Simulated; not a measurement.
# Branch point and pinned barrier heights of rock-salt MgO along [001]

Crystalline MgO grown along [001] serves as the tunnel barrier in magnetic junctions. A metal's electrons enter its gap as decaying states, whose decay limits the current and whose charge helps to set the band alignment. Both effects can be estimated from two ordinary propagating states just outside the gap.

## From two band edges to one loop

Near an isolated edge the energy is analytic in $k^2$. The band therefore continues into the gap, where $k^2$ becomes $-\kappa^2$ and the wave decays as $e^{-\kappa z}$. In MgO the edges lie at the zone centre. Along [001] the light valence band, built from oxygen p orbitals pointing along the axis, has the same symmetry as the lowest conduction band. The two couple, and their continuations join into one loop across the gap.

With $E$ counted from the valence edge, $x=m_0/m_v$ and $y=m_0/m_c$, a simple interpolation is

$$\frac{1}{\kappa^2}=\frac{\hbar^2}{2m_0}\left[\frac{x}{E}+\frac{y}{E_g-E}\right].$$

At either edge one term dominates and returns the effective-mass result; between the edges the form is an assumption. Setting $d\kappa/dE=0$ gives $x/E^2=y/(E_g-E)^2$, hence

$$E_B=E_g\frac{\sqrt{x}}{\sqrt{x}+\sqrt{y}},\qquad \kappa_{max}=\frac{\sqrt{E_g/(\hbar^2/2m_0)}}{\sqrt{x}+\sqrt{y}}.$$

Gap states below $E_B$ have mainly valence character, those above it conduction character. In this one-loop picture the metal's tails are neutral when filled up to $E_B$.

Outside the gap $\kappa^2=-k^2$, and the same law becomes two linear equations for the masses:

$$\frac{1}{(\hbar^2/2m_0)k_c^2}=\frac{y}{\delta_c}-\frac{x}{E_g+\delta_c},\qquad
\frac{1}{(\hbar^2/2m_0)k_v^2}=\frac{x}{\delta_v}-\frac{y}{E_g+\delta_v}.$$

## The numbers for MgO

The crystal has $a=4.26$ Å, a chosen value near the equilibrium of the PBE functional.

| quantity | symbol | value | unit | origin |
| --- | --- | --- | --- | --- |
| gap between the two band edges, from the levels of the ground-state run; both lie at this parallel wavevector | $E_g$ | 4.420 | eV | computed [1] |
| energy above the conduction edge of a propagating state of the lightest conduction band | $\delta_c$ | 0.1799 | eV | computed [1] |
| its wavevector along the normal, counted from the extremum at the zone centre | $k_c$ | 0.1284 | 1/Å | computed [1] |
| energy below the valence edge of a propagating state of the lightest valence band | $\delta_v$ | 0.2300 | eV | computed [1] |
| its wavevector along the normal, counted from the extremum at the zone centre | $k_v$ | 0.1557 | 1/Å | computed [1] |

[1] Computed: unnamed code, plane-wave DFT, PBE, built-in PAW.

Constants: $\hbar^2/2m_0$ = 3.81 eV Å².

The left sides, called $A_c$ and $A_v$, are

$$A_c=\frac{1}{3.810\times0.1284^2}=15.92\ \text{eV}^{-1},\qquad A_v=\frac{1}{3.810\times0.1557^2}=10.83\ \text{eV}^{-1}.$$

The determinant of the pair is

$$D=\frac{1}{\delta_c\delta_v}-\frac{1}{(E_g+\delta_c)(E_g+\delta_v)}=\frac{1}{0.1799\times0.2300}-\frac{1}{4.600\times4.650}=24.12\ \text{eV}^{-2}.$$

Solving for the inverse masses, which are pure numbers,

$$x=\frac{1}{D}\left(\frac{A_v}{\delta_c}+\frac{A_c}{E_g+\delta_v}\right)=\frac{10.83/0.1799+15.92/4.650}{24.12}=2.638,$$

$$y=\frac{1}{D}\left(\frac{A_c}{\delta_v}+\frac{A_v}{E_g+\delta_c}\right)=\frac{15.92/0.2300+10.83/4.600}{24.12}=2.967.$$

The branch point and the decay constant there follow:

$$E_B=\frac{4.420\sqrt{2.638}}{\sqrt{2.638}+\sqrt{2.967}}=2.15\ \text{eV},$$

$$\kappa_{max}=\frac{\sqrt{4.420/3.810}}{\sqrt{2.638}+\sqrt{2.967}}=0.3218\ \text{Å}^{-1}.$$

Charge goes as the square of the wave, so its decay length is

$$\lambda=\frac{1}{2\kappa_{max}}=\frac{1}{2\times0.3218}=1.55\ \text{Å},$$

less than the spacing $a/2$ of neighbouring (001) planes.

With the Fermi level pinned at the branch point, the barrier for holes is $E_B$ itself, 2.15 eV, and that for electrons is

$$\Phi_{Bn}=E_g-E_B=4.420-2.15=2.27\ \text{eV}.$$

## Against the computed loop

A complex-band calculation with the same functional gives the evanescent branch directly, without the interpolation.

The computed evanescent branch about its maximum (computed: unnamed code, plane-wave DFT, PBE, built-in PAW):

| E above the valence edge (eV) | κ (1/Å) |
| --- | --- |
| 1.8400 | 0.31409 |
| 2.0700 | 0.31681 |
| 2.3000 | 0.31616 |

The reference is the vertex of the parabola through these points. Let $\Delta$ be their spacing, $E_0$ and $\kappa_0$ the middle point, $p$ the rise of $\kappa$ to it and $q$ the fall after it, both read from the table. The parabola's slope is $p/\Delta$ halfway along the first interval and $-q/\Delta$ halfway along the second. Since the slope is linear, it vanishes at $E_0-\Delta/2+\Delta\,p/(p+q)$, which is 2.14 eV. The vertex lies above $\kappa_0$ by half the slope at $E_0$, $(p-q)/2\Delta$, times the distance from $E_0$; its height is 0.3170 Å⁻¹.

| quantity | model | reference value | unit | model less reference |
| --- | --- | --- | --- | --- |
| branch point above the valence edge; reference: vertex of the parabola through the three tabulated points | 2.15 | 2.14 (a) | eV | +0.010 |
| largest decay constant; reference: height of that vertex | 0.3218 | 0.3170 (a) | 1/Å | +0.0048 (+1.5 %) |

(a) Full calculation, as in [1].

The positions agree. This is a mild test, because the gap is common to both calculations and nearly equal masses put any such loop's maximum close to mid-gap.

The height is too large by 1.5 %. The edges and the propagating states come from separate runs, whose energies may disagree by some meV, but this is not the cause. In the full calculation the evanescent branch closes about 3 meV below the valence edge used here, and almost exactly at the conduction edge. So $\delta_v$ is slightly too large; correcting it would lower $x$, raise $\kappa_{max}$ and widen the miss. What remains is the form of the interpolation, which omits further bands of the same symmetry. The crystal was also kept for comparison only because its real and evanescent branches join smoothly at the edge, a selection that favours agreement.

## What a real contact would do

The functional matters far more than the interpolation. Semilocal functionals commonly miss a third or more of the gap of a wide-gap oxide, and the comparison cannot reveal this error because both sides share it. A gap half as large again, with the mass ratio unchanged, would raise both barriers by half. It would raise $\kappa_{max}$ by about a fifth at fixed masses, and by more if the masses grow with the gap. The calculation therefore overrates tunnelling through real MgO.

Nor is $E_B$ the neutrality level of a whole interface, which averages over all parallel wavevectors. The loop at zero parallel wavevector describes the slowest-decaying states. Away from the zone centre the conduction band of MgO rises strongly while the upper valence bands are rather flat, so the average should lie higher in the gap. The full calculation shows this trend: at the other parallel wavevectors it samples, the slowest branch has its largest decay constant well above mid-gap.

Finally, pinning needs dense gap states that reach far into the insulator. A wide-gap ionic crystal such as MgO is far from that limit, and its barriers should still depend strongly on the metal. The values of 2.27 eV for electrons and 2.15 eV for holes are the pinned limit within PBE, not predictions for a particular contact.

## Rule of thumb

When the conduction mass and the light valence mass are nearly equal, put the branch point at mid-gap and, setting $x=y=m_0/m$ in the law, take

$$\kappa_{max}\approx\frac12\sqrt{\frac{E_g\,(m/m_0)}{\hbar^2/2m_0}}.$$

This is Franz's one-mass form. In MgO it places the maximum less than 0.1 eV too high. A mass ratio of two would already move the branch point by nearly a tenth of the gap. The rule requires a single loop joining the two edges at the same parallel wavevector, and it inherits any error in the gap and masses.

Run time: 9.3 s on 2 threads of Arm Neoverse V1, shared host (SCF and transmission, PBE, MgO, 4 atoms, k-mesh 8×8×6, cutoff 420 eV).
